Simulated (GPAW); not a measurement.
Computed results, one entry a study.

```cif
data_ti8c7n
_symmetry_space_group_name_H-M 'P 1'
_symmetry_Int_Tables_number 1
_cell_length_a 6.1052
_cell_length_b 6.1052
_cell_length_c 6.1052
_cell_angle_alpha 60.000
_cell_angle_beta 60.000
_cell_angle_gamma 60.000
_cell_volume 160.91
loop_
_atom_site_label
_atom_site_type_symbol
_atom_site_fract_x
_atom_site_fract_y
_atom_site_fract_z
_atom_site_occupancy
Ti1 Ti 0.99919 0.99984 0.99947 1
C2 C 0.74891 0.24964 0.24939 1
Ti3 Ti 0.99889 0.99977 0.49974 1
N4 N 0.74875 0.24973 0.74946 1
Ti5 Ti 0.99865 0.49980 0.99942 1
C6 C 0.74887 0.74963 0.24944 1
Ti7 Ti 0.99864 0.49934 0.49966 1
C8 C 0.74900 0.74970 0.74948 1
Ti9 Ti 0.49939 0.99990 0.99955 1
C10 C 0.24874 0.24976 0.24928 1
Ti11 Ti 0.49877 0.99971 0.49980 1
C12 C 0.24875 0.24987 0.74970 1
Ti13 Ti 0.49899 0.49971 0.99946 1
C14 C 0.24896 0.74981 0.24922 1
Ti15 Ti 0.49864 0.49963 0.49941 1
C16 C 0.24860 0.74945 0.74950 1
_calc_subject 'Near-edge structure at the Ti K edge of rock-salt (TiN)₁₋ₓ(TiC)ₓ at x = 0.875'
_calc_method 'X-ray absorption from dipole matrix elements to empty bands, plane-wave PAW LDA (and 2 further levels or steps)'
_calc_program 'GPAW 26.7.0'
_calc_settings_of_one_run 'absorber element Ti, edge K, core hole XCH, cutoff 500 eV, 5×5×5 k-mesh, smearing width 0.1 eV, charge keyword -1 e, hole distance 6.105 Å, k mesh spectrum 6×6×6, empty bands 124, core width tabulated 0.94 eV'
_calc_cost '6 runs, 44 min in all on 4 MPI ranks of Arm Neoverse V1, shared host (the runs of this entry)'
_calc_notes 'The strongest dipole feature below the main edge lies at 5.3 eV (height 0.52); the site lacks an inversion centre, which allows local p–d mixing besides the mixing with the neighbours’ empty states; the run doesn’t separate the two. The holes are only 6.1 Å apart, so the shape is probably not converged with cell size; no larger cell was run here.'
_calc_absorber_and_edge 'Ti K, atom 1 of the ground-state input (counted from 1)'
_calc_surroundings '4 C at 2.16 Å, 1 N at 2.16 Å and 1 C at 2.16 Å (octahedral)'
_calc_highest_intensity_below_24_ev '17.5 eV above the zero, height 2.39'
_calc_photon_energy_of_the_zero_with_the_added_terms '4947.4 eV (raw 4970.1 eV; LDA puts this hole about 13 eV below PBE, itself good to a few eV)'
```

[Logs are printed without paths, hosts, clocks, repeated set-up lines and the standing remarks that a program may print on its own settings, such as how far it seeks lower states.]

[Hosts, paths, dates, database ids (printed as entryN), source tags and the programs' standing remarks are cut or masked in the printed files.]

[Lists of maxima count a maximum above −3 eV only where it reaches 4 % of the highest in the window and stands out from its surroundings by 2 % of it (1.5 % where it reaches 55 %); shoulders and weaker maxima are passed over, and of the rest the first, up to two pre-edge ones and the few strongest are named.]
